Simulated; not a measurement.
# 1T-BiSI monolayer in a perpendicular field

Wanted: the out-of-plane response of the 1T-BiSI monolayer. A positive field points along +c.

Program: an electronic-structure code. Level of theory: plane-wave DFT, PBE-D3(BJ), built-in PAW (set soft_1); PAW set soft_1. Results are calculated unless marked as measured.

## 1. The starting structure

The cell holds 3 atoms: 1 I, 1 Bi and 1 S. Cell: a = 4.237 Å, b = 4.237 Å, c = 36.971 Å, α = 90.0°, β = 90.0°, γ = 120.0°. Vacuum lies along c.

## 2. Relaxing the slab

The starting cell is a guess, so the in-plane lattice and the atoms are relaxed first, with the slab cut off from its images along the normal.

Contents of input.yaml:

```yaml
crystal:
  lattice:
    - [4.237, 0.0, 0.0]
    - [-2.1185, 3.6693496358, 0.0]
    - [0.0, 0.0, 36.9712880095]
  atoms:
    - { symbol: I, position: [0.6666666667, 0.3333333333, 0.4598162768] }
    - { symbol: Bi, position: [0.0, 0.0, 0.5098325257] }
    - { symbol: S, position: [0.3333333333, 0.6666666667, 0.5401837232] }
  periodic: [true, true, false]
kpoints:
  mp_grid: { grid: [12, 12, 1] }
hamiltonian:
  xc: pbe
  dispersion: d3bj
  pseudopotentials: { kind: paw, paw: { folder: soft_1 } }
scf:
  occupations: { method: fermi_dirac, width: 0.05 }
  convergence: { dr2_threshold: 1.0e-09 }
relax:
  f_tol: 0.004
  max_steps: 90
  cell: {}
output:
  write_potential: true
  write_density: true
  volumetric_format: npy
```

Started as:

```
$ dft run input.yaml --threads 2 --pin off --max-ram 3072MiB --backend cpu --events-out ev --progress --plain --runs-dir out
```

Numbers of over 12 decimals in the logs are rounded to 6 here.

The log of the run:

```text
Warning: relax.cell: scf.convergence.dr2_threshold = 1e-9 eV is looser than the 1.78301521914e-10 eV advised for a relaxation that steers and ends on the stress (1e-10 eV for each atom of the cell: 3, times the square of relax.cell.stress_2d_tol = 0.05 N/m over 13.0 Å (the atoms' height at the walk's start and 5 Å past either face), 3.855e-2 GPa, over a crystal's default 0.05). What an SCF threshold leaves in a stress goes as its square root, and in the free energy as the threshold itself, and one threshold admits the most on a small cell: [figures from the program's tests cut] Set scf.convergence.dr2_threshold to 1.78301521914e-10 eV or tighter. [rest of the remark cut]
Engine: dft, aarch64-unknown-linux-gnu
Pseudopotentials: kind: paw
Pseudopotential: I, paw, valence charge 17, recommended cutoff 420 eV (normal), soft_1/I.paw
Pseudopotential: Bi, paw, valence charge 15, recommended cutoff 420 eV (normal), soft_1/Bi.paw
Pseudopotential: S, paw, valence charge 6, recommended cutoff 420 eV (normal), soft_1/S.paw
Functional definition: PBE
  parameter kappa = 0.804
  parameter beta = 0.066725
  exchange = pbe_x(kappa = kappa, mu = beta*pi^2/3)
  correlation = pbe_c(beta = beta)
Crystal: 3 atoms, lattice volume = 574.794 Å³
Basis set: ecut = 420 eV, 11145 PW (Γ), exchange–correlation on 60×60×500 points (8 copies of the dense FFT grid, shifted against one another)
Bands: 23, of which v1, the nominal top of the filled ones, is band 19 counted from 1 (18 counted from 0)
Symmetry: 6 space group operations
Space group: P3m1 (ITA 156), of the structure as read, at distance tolerance 8.3e-5 Å
k-points: 19 of 144 (time reversal used)
Non-local potential: I, projectors of the file, l = 0: 2, l = 1: 2, l = 2: 2, l = 3: 1
Non-local potential: Bi, projectors of the file, l = 0: 2, l = 1: 2, l = 2: 2, l = 3: 1
Non-local potential: S, projectors of the file, l = 0: 2, l = 1: 2, l = 2: 1
PAW form: soft (Blöchl's): semilocal exchange-correlation on the pseudo side does not see the compensation charge
PAW one-centre angular grid: I, 590 points (default); XC on 64 Gauss nodes
PAW one-centre angular grid: Bi, 590 points (default); XC on 64 Gauss nodes
PAW one-centre angular grid: S, 110 points (default); XC on 64 Gauss nodes
Initial density: superposition of atomic densities (neutral atoms: chi_scale 0, normalization atom)
Initial wavefunctions: pseudopotential atomic-orbital guess
Functional: x = pbe(κ = 0.804, μ = 0.219515), c = pbe(β = 0.066725)
SCF iter   1: F=—  HF=-20816.646597 eV  |F-HF|=—  |Δ(HF+E_count)|=         —  Δρ=1.39e-2  dr2=3.12e0  ethr=3.10e-3  ⟨swp⟩=17.7  Hψ=3884  notcnv=0
preconditioner: auto → Resta (q_TF=auto, 1.735 Å⁻¹)  ε∞=1.5  [insulator: Δε(μ)=2.153 eV  Ē_g=9.543 eV  σ=0.050 eV  W_gap=1.00  n_scr=38 (ndim 8)  ℏωp=6.6 eV  f_vac=0.809  D(μ)=0.00/eV (n_scr^D=0)  ε∞_Penn≈1.5  vacuum switching on, ρ_ref=6.6e-3 e/Å³]
SCF iter   2: F=—  HF=-20816.483858 eV  |F-HF|=—  |Δ(HF+E_count)|=   1.63e-1  Δρ=1.11e-2  dr2=5.11e0  ethr=3.10e-3  ⟨swp⟩=6.1  Hψ=1291  notcnv=0
SCF iter   3: F=—  HF=-20816.014620 eV  |F-HF|=—  |Δ(HF+E_count)|=   4.69e-1  Δρ=4.88e-3  dr2=8.63e-1  ethr=3.10e-3  ⟨swp⟩=6.0  Hψ=1188  notcnv=0
SCF iter   4: F=—  HF=-20815.923282 eV  |F-HF|=—  |Δ(HF+E_count)|=   9.13e-2  Δρ=2.51e-3  dr2=6.37e-2  ethr=2.27e-3  ⟨swp⟩=3.6  Hψ=704  notcnv=0
SCF iter   5: F=—  HF=-20815.918525 eV  |F-HF|=—  |Δ(HF+E_count)|=   4.76e-3  Δρ=6.40e-4  dr2=3.78e-3  ethr=1.68e-4  ⟨swp⟩=4.2  Hψ=885  notcnv=0
SCF iter   6: F=—  HF=-20815.918456 eV  |F-HF|=—  |Δ(HF+E_count)|=   6.87e-5  Δρ=1.89e-4  dr2=2.56e-4  ethr=9.95e-6  ⟨swp⟩=2.6  Hψ=706  notcnv=0
SCF iter   7: F=—  HF=-20815.918499 eV  |F-HF|=—  |Δ(HF+E_count)|=   4.28e-5  Δρ=3.82e-5  dr2=7.13e-6  ethr=6.74e-7  ⟨swp⟩=3.0  Hψ=753  notcnv=0
SCF iter   8: F=—  HF=-20815.918523 eV  |F-HF|=—  |Δ(HF+E_count)|=   2.42e-5  Δρ=9.66e-6  dr2=1.48e-6  ethr=1.88e-8  ⟨swp⟩=3.6  Hψ=1021  notcnv=0
SCF iter   9: F=—  HF=-20815.918350 eV  |F-HF|=—  |Δ(HF+E_count)|=   1.73e-4  Δρ=1.91e-6  dr2=2.52e-8  ethr=3.91e-9  ⟨swp⟩=3.1  Hψ=760  notcnv=0
SCF iter  10: F=—  HF=-20815.918350 eV  |F-HF|=—  |Δ(HF+E_count)|=   1.05e-8  Δρ=8.61e-7  dr2=6.52e-9  ethr=6.64e-11  ⟨swp⟩=3.3  Hψ=987  notcnv=0
SCF iter  11: F=-20815.918350 eV  HF=-20815.918350 eV  |F-HF|=1.53e-10  |Δ(HF+E_count)|=  4.73e-10  Δρ=1.90e-7  dr2=5.41e-10  ethr=2.63e-12  ⟨swp⟩=10.2  Hψ=3735  notcnv=0
SCF 1 converged in 11 iterations: F = -20815.918350 eV  dr2 = 5.41e-10
  greatest PAW one-centre occupation: 0.999 electrons in one spin orbital (limit 2), on the I atom at site 0 (counted from 0), in its partial waves of l = 2
relax step   1: F+E_penalty+E_count = -20815.91835041 eV  Δ(F+E_penalty+E_count) = +0.000e0 eV  max|allowed force component| = 1.640e0 eV/Å  Δτ_max = 0.0000 Å  P = +2.341 N/m  Ω = 574.794 Å³  fix = [c, alpha, beta]  reactions: c +0.000 N/m  (11 SCF iters, accepted)
Crystal: 3 atoms, lattice volume = 577.856 Å³
Basis set: ecut = 420 eV, 11253 PW (Γ), exchange–correlation on 60×60×500 points (8 copies of the dense FFT grid, shifted against one another)
Initial density: handed on by an earlier stage of this run
Initial wavefunctions: those handed on with the density
iter 1 solved again at ethr=5.80e-4 eV; its pass at ethr=3.10e-3 eV (dr2=2.20e-1 eV) is discarded
SCF iter   1: F=—  HF=-20816.239845 eV  |F-HF|=—  |Δ(HF+E_count)|=         —  Δρ=2.56e-3  dr2=2.31e-1  ethr=5.80e-4  ⟨swp⟩=1.9  Hψ=3347  notcnv=0
preconditioner: auto → Resta (q_TF=auto, 1.733 Å⁻¹)  ε∞=1.5  [insulator: Δε(μ)=1.776 eV  Ē_g=8.876 eV  σ=0.050 eV  W_gap=1.00  n_scr=38 (ndim 8)  ℏωp=6.6 eV  f_vac=0.803  D(μ)=0.00/eV (n_scr^D=0)  ε∞_Penn≈1.5  vacuum switching on, ρ_ref=5.7e-3 e/Å³]
SCF iter   2: F=—  HF=-20816.313230 eV  |F-HF|=—  |Δ(HF+E_count)|=   7.34e-2  Δρ=4.10e-3  dr2=1.07e0  ethr=5.80e-4  ⟨swp⟩=6.2  Hψ=1286  notcnv=0  recentre
SCF iter   3: F=—  HF=-20816.214173 eV  |F-HF|=—  |Δ(HF+E_count)|=   9.91e-2  Δρ=1.39e-3  dr2=3.18e-2  ethr=5.80e-4  ⟨swp⟩=5.5  Hψ=1160  notcnv=0
SCF iter   4: F=—  HF=-20816.209372 eV  |F-HF|=—  |Δ(HF+E_count)|=   4.80e-3  Δρ=3.73e-4  dr2=6.64e-4  ethr=8.38e-5  ⟨swp⟩=3.3  Hψ=728  notcnv=0
SCF iter   5: F=—  HF=-20816.209335 eV  |F-HF|=—  |Δ(HF+E_count)|=   3.67e-5  Δρ=1.15e-4  dr2=5.02e-5  ethr=1.75e-6  ⟨swp⟩=3.8  Hψ=890  notcnv=0
SCF iter   6: F=—  HF=-20816.209377 eV  |F-HF|=—  |Δ(HF+E_count)|=   4.17e-5  Δρ=3.34e-5  dr2=6.19e-6  ethr=1.32e-7  ⟨swp⟩=2.5  Hψ=867  notcnv=0
SCF iter   7: F=—  HF=-20816.209382 eV  |F-HF|=—  |Δ(HF+E_count)|=   4.50e-6  Δρ=1.22e-5  dr2=1.44e-6  ethr=1.63e-8  ⟨swp⟩=3.5  Hψ=933  notcnv=0
[...]
SCF iter   4: F=—  HF=-20816.223911 eV  |F-HF|=—  |Δ(HF+E_count)|=   5.51e-4  Δρ=2.03e-4  dr2=1.13e-3  ethr=1.84e-5  ⟨swp⟩=1.5  Hψ=499  notcnv=0
SCF iter   5: F=—  HF=-20816.223804 eV  |F-HF|=—  |Δ(HF+E_count)|=   1.07e-4  Δρ=6.40e-5  dr2=6.41e-5  ethr=2.98e-6  ⟨swp⟩=1.8  Hψ=532  notcnv=0
SCF iter   6: F=—  HF=-20816.223784 eV  |F-HF|=—  |Δ(HF+E_count)|=   1.98e-5  Δρ=2.26e-5  dr2=2.02e-6  ethr=1.69e-7  ⟨swp⟩=2.7  Hψ=676  notcnv=0
SCF iter   7: F=—  HF=-20816.223607 eV  |F-HF|=—  |Δ(HF+E_count)|=   1.77e-4  Δρ=7.14e-6  dr2=6.55e-7  ethr=5.31e-9  ⟨swp⟩=3.6  Hψ=1024  notcnv=0
SCF iter   8: F=—  HF=-20816.223607 eV  |F-HF|=—  |Δ(HF+E_count)|=   7.87e-8  Δρ=1.79e-6  dr2=3.03e-8  ethr=1.72e-9  ⟨swp⟩=3.2  Hψ=845  notcnv=0
SCF iter   9: F=—  HF=-20816.223607 eV  |F-HF|=—  |Δ(HF+E_count)|=   1.75e-9  Δρ=6.03e-7  dr2=2.13e-9  ethr=7.98e-11  ⟨swp⟩=3.7  Hψ=963  notcnv=0
SCF iter  10: F=-20816.223607 eV  HF=-20816.223607 eV  |F-HF|=2.18e-11  |Δ(HF+E_count)|=   2.20e-9  Δρ=1.63e-7  dr2=2.44e-10  ethr=2.63e-12  ⟨swp⟩=12.0  Hψ=3373  notcnv=0
SCF 3 converged in 10 iterations: F = -20816.223607 eV  dr2 = 2.44e-10
relax step   3: F+E_penalty+E_count = -20816.22360704 eV  Δ(F+E_penalty+E_count) = -1.440e-2 eV  max|allowed force component| = 2.639e-1 eV/Å  Δτ_max = 0.0660 Å  P = -1.180 N/m  Ω = 576.762 Å³  energy of the carried Pulay correction = -2.579e-5 eV  fix = [c, alpha, beta]  reactions: c -0.000 N/m  (10 SCF iters, accepted)
[...]
relax step   4: F+E_penalty+E_count = -20816.24855656 eV  Δ(F+E_penalty+E_count) = -2.495e-2 eV  max|allowed force component| = 3.927e-2 eV/Å  Δτ_max = 0.0370 Å  P = -0.693 N/m  Ω = 563.228 Å³  energy of the carried Pulay correction = +1.533e-4 eV  fix = [c, alpha, beta]  reactions: c -0.000 N/m  (10 SCF iters, accepted)
[...]
relax step   5: F+E_penalty+E_count = -20816.25845789 eV  Δ(F+E_penalty+E_count) = -9.901e-3 eV  max|allowed force component| = 6.019e-2 eV/Å  Δτ_max = 0.0367 Å  P = -0.024 N/m  Ω = 546.399 Å³  energy of the carried Pulay correction = +3.820e-4 eV  fix = [c, alpha, beta]  reactions: c -0.000 N/m  (10 SCF iters, accepted)
[...]
relax step   6: F+E_penalty+E_count = -20816.25868434 eV  Δ(F+E_penalty+E_count) = -2.265e-4 eV  max|allowed force component| = 1.189e-2 eV/Å  Δτ_max = 0.0042 Å  P = -0.015 N/m  Ω = 546.465 Å³  energy of the carried Pulay correction = +3.811e-4 eV  fix = [c, alpha, beta]  reactions: c -0.000 N/m  (8 SCF iters, accepted)
[...]
relax step   7: F+E_penalty+E_count = -20816.25869968 eV  Δ(F+E_penalty+E_count) = -1.534e-5 eV  max|allowed force component| = 2.977e-4 eV/Å  Δτ_max = 0.0012 Å  P = +0.001 N/m  Ω = 546.315 Å³  energy of the carried Pulay correction = +3.832e-4 eV  fix = [c, alpha, beta]  reactions: c +0.000 N/m  (7 SCF iters, accepted)
Initial wavefunctions: pseudopotential atomic-orbital guess (no wavefunctions were taken with the density)
iter 1 solved again at ethr=2.92e-6 eV; its pass at ethr=3.10e-3 eV (dr2=1.11e-3 eV) is discarded
SCF iter   1: F=—  HF=-20816.258357 eV  |F-HF|=—  |Δ(HF+E_count)|=         —  Δρ=1.58e-5  dr2=3.11e-7  ethr=2.92e-6  ⟨swp⟩=4.8  Hψ=5314  notcnv=0
eigensolver tolerance schedule: the retry pair's looser diagonalisation over-reported the residual by 3561.99 of it (diagonalisation noise at an unbounded share of the residual, at the tolerance the schedule requests for it); recorded, not acted on — ethr = c·dr2/N_el stays at c = 1.0e-1
preconditioner: auto → Resta (q_TF=auto, 1.750 Å⁻¹)  ε∞=1.6  [insulator: Δε(μ)=2.034 eV  Ē_g=8.832 eV  σ=0.050 eV  W_gap=1.00  n_scr=20 (ndim 8)  ℏωp=6.7 eV  f_vac=0.797  D(μ)=0.00/eV (n_scr^D=0)  ε∞_Penn≈1.6  vacuum switching on, ρ_ref=5.7e-3 e/Å³]
SCF iter   2: F=—  HF=-20816.258356 eV  |F-HF|=—  |Δ(HF+E_count)|=   1.39e-6  Δρ=7.56e-6  dr2=8.88e-8  ethr=8.19e-10  ⟨swp⟩=5.4  Hψ=1536  notcnv=0
SCF iter   3: F=—  HF=-20816.258356 eV  |F-HF|=—  |Δ(HF+E_count)|=   1.20e-7  Δρ=3.47e-6  dr2=1.05e-7  ethr=2.34e-10  ⟨swp⟩=3.7  Hψ=998  notcnv=0
SCF iter   4: F=—  HF=-20816.258356 eV  |F-HF|=—  |Δ(HF+E_count)|=   4.20e-8  Δρ=2.17e-6  dr2=2.53e-7  ethr=2.34e-10  ⟨swp⟩=2.7  Hψ=703  notcnv=0  recentre
SCF iter   5: F=—  HF=-20816.258356 eV  |F-HF|=—  |Δ(HF+E_count)|=   2.39e-8  Δρ=1.76e-6  dr2=2.98e-8  ethr=2.34e-10  ⟨swp⟩=2.3  Hψ=560  notcnv=0
SCF iter   6: F=—  HF=-20816.258356 eV  |F-HF|=—  |Δ(HF+E_count)|=   4.79e-9  Δρ=5.59e-7  dr2=1.82e-9  ethr=7.83e-11  ⟨swp⟩=1.9  Hψ=515  notcnv=0
SCF iter   7: F=-20816.258356 eV  HF=-20816.258356 eV  |F-HF|=9.09e-11  |Δ(HF+E_count)|=  6.91e-10  Δρ=9.51e-8  dr2=2.26e-11  ethr=2.63e-12  ⟨swp⟩=17.4  Hψ=3814  notcnv=0
SCF 8 converged in 7 iterations: F = -20816.258356 eV  dr2 = 2.26e-11
relax step   8: F+E_penalty+E_count = -20816.25835590 eV  Δ(F+E_penalty+E_count) = +3.438e-4 eV  max|allowed force component| = 3.413e-4 eV/Å  Δτ_max = 0.0000 Å  P = -0.000 N/m  Ω = 546.315 Å³  fix = [c, alpha, beta]  reactions: c -0.000 N/m  stress off target by 3.14e-4 N/m on what of the cell is left free  SCF on the basis re-selected at this cell (its energy is not comparable with the rows above)  (7 SCF iters)
basis re-selected at this cell: Δ(F+E_penalty+E_count) = +3.438e-4 eV, ΔP = -0.001 N/m vs the last step (what re-selecting the basis moved, of the pressure what is left beyond the Pulay correction that the steps carried, after the strain that the cell walked since its last selection, with what the two solves' SCF thresholds leave and, on support functions, any second-order correction that the steps lacked; it is no m [...]
SCF converged after 7 iterations
Free energy (F): -20816.258356 eV
Harris-Foulkes:  -20816.258356 eV  (|F-HF|=9.09e-11)
Internal energy: -20816.258356 eV  (E = F + TS)
E sigma→0 (E₀):  -20816.258356 eV
Fermi energy:    -5.209372 eV
--- Per-component energies (eV) ---
  E_band       = -987.103348
  E_kinetic    = 514.609619
  E_local      = -70482.437067  (includes V_loc(G=0)·N_el)
  E_nonlocal   = 558.256587
  E_hartree    = 34687.337352
  E_xc         = -348.809541
  E_vxc        = -324.872613  (∫ρ·V_xc dr)
  E_paw        = -16052.055529  (= ΣΔE_a)
  E_vpaw       = -627.332308  (= ΣTr[D̂ρ^β])
  E_aug_tail   = -0.002294  (compensation charges beyond the density's cutoff)
  E_ewald      = 30307.588215
  E_disp       = -0.745699  (pairwise vdW)
  E_smearing   = -0.000000  (= −TS)
  E_closure    = 0.000000  (closes the sum)
  Σ components = -20816.258356   (vs F -20816.258356, Δ=0.00e0)
--- Forces (eV/Å), atoms counted from 1 ---
  atom   1  I      0.00000000     0.00000000    -0.00022548
  atom   2  Bi     0.00000000     0.00000000    -0.00011587
  atom   3  S      0.00000000    -0.00000000     0.00034124
  max |Σ_I F_I| component: 1.01e-7 eV/Å
--- 2D stress c σ (N/m, compression-positive) ---
       -0.000314       0.000000       0.000000
        0.000000      -0.000314      -0.000000
        0.000000      -0.000000      -0.000000
  P = ½ c Tr σ = -0.0003 N/m
--- Band table (eV; the first three rows and the last of 19) ---
  k-point 0: bands = [... 15 lower, -7.6447, -6.7809, -6.5185, -6.5185, -4.2704, -3.3926, -3.3926, -0.7400]
  k-point 1: bands = [... 15 lower, -7.6290, -6.8715, -6.5420, -6.5109, -4.0904, -3.3763, -3.2819, -0.6268]
  k-point 2: bands = [... 15 lower, -7.7351, -7.3554, -6.6163, -6.3182, -3.9974, -3.0163, -3.0140, -0.3999]
  k-point 18: bands = [... 15 lower, -9.2087, -7.4690, -7.4544, -6.6544, -2.6836, -2.6148, -2.2348, 1.3561]
--- Relaxed structure (7 steps of the walk, 7 accepted, 1 SCFs on fresh bases) ---
  F+E_penalty+E_count = -20816.25835590 eV   max|allowed force component| = 3.413e-4 eV/Å   (the final SCF, on the basis selected at the relaxed cell)
  cell:  # Å, volume = 546.3150 Å³
    - [4.130703, -3.9337816039443785e-18, 0]
    - [-2.065351, 3.577294, 0]
    - [0, 0, 36.9712880095]
  atoms:
    - { symbol: I, position: [0.666667, 0.333333, 0.451546] }
    - { symbol: Bi, position: [9.106011821562276e-19, 0, 0.510772] }
    - { symbol: S, position: [0.333333, 0.666667, 0.547514] }
```

The job ended after 1.9 min (2 threads of Arm Neoverse V1, shared host; peak memory 0.74 GiB).

Relaxation path:

| step | energy less that of the first step (eV) | largest force component (eV/Å) | volume (Å³) |
| --- | --- | --- | --- |
| 1 | 0.0000 | 1.6402 | 574.79 |
| 2 | -0.2909 | 0.3240 | 577.86 |
| 3 | -0.3053 | 0.2639 | 576.76 |
| 4 | -0.3302 | 0.0393 | 563.23 |
| 5 | -0.3401 | 0.0602 | 546.40 |
| 6 | -0.3403 | 0.0119 | 546.46 |
| 7 | -0.3403 | 0.0003 | 546.32 |
| 8* | -0.3400 | 0.0003 | 546.32 |

Relaxation steps marked * repeat the geometry before them on a plane-wave basis chosen anew for their cell, so energy and pressure can jump there.

The run keeps the 6 symmetry operations that it works with, so distortions that break them were not tested.

```
cell as run  before  after  change
      a (Å)   4.237  4.131  -2.5 %
      b (Å)   4.237  4.131  -2.5 %
```

The atoms that moved most (Å, along periodic axes as changes of fractional coordinates times the final cell, across vacuum about the mean position):

```csv
atom,dx,dy,dz,length
I1,0.000,0.000,-0.306,0.306
S3,0.000,0.000,0.271,0.271
Bi2,0.000,0.000,0.035,0.035
```

The relaxed structure:

```
I Bi S
1.0
     4.13070    0.00000    0.00000
    -2.06535    3.57729    0.00000
     0.00000    0.00000   36.97129
I Bi S
1 1 1
Direct
  0.66667 0.33333 0.45155
  0.00000 0.00000 0.51077
  0.33333 0.66667 0.54751
```

This step gave:

```
gap on the k-mesh : 2.034 eV
```

The lattice constant a goes from 4.237 to 4.131 Å.

(Continued in part 2 of 2.)

[Logs are printed without paths, hosts, clocks, repeated set-up lines and the standing remarks that a program may print on its own settings, such as how far it seeks lower states.]

[Hosts, paths, dates, database ids (printed as entryN), source tags and the programs' standing remarks are cut or masked in the printed files.]

[Maps of the electrostatic potential energy from the program leave out the sawtooth potential of an applied field or a dipole correction, so their vacuum need not be flat; planar profiles and work functions include it.]
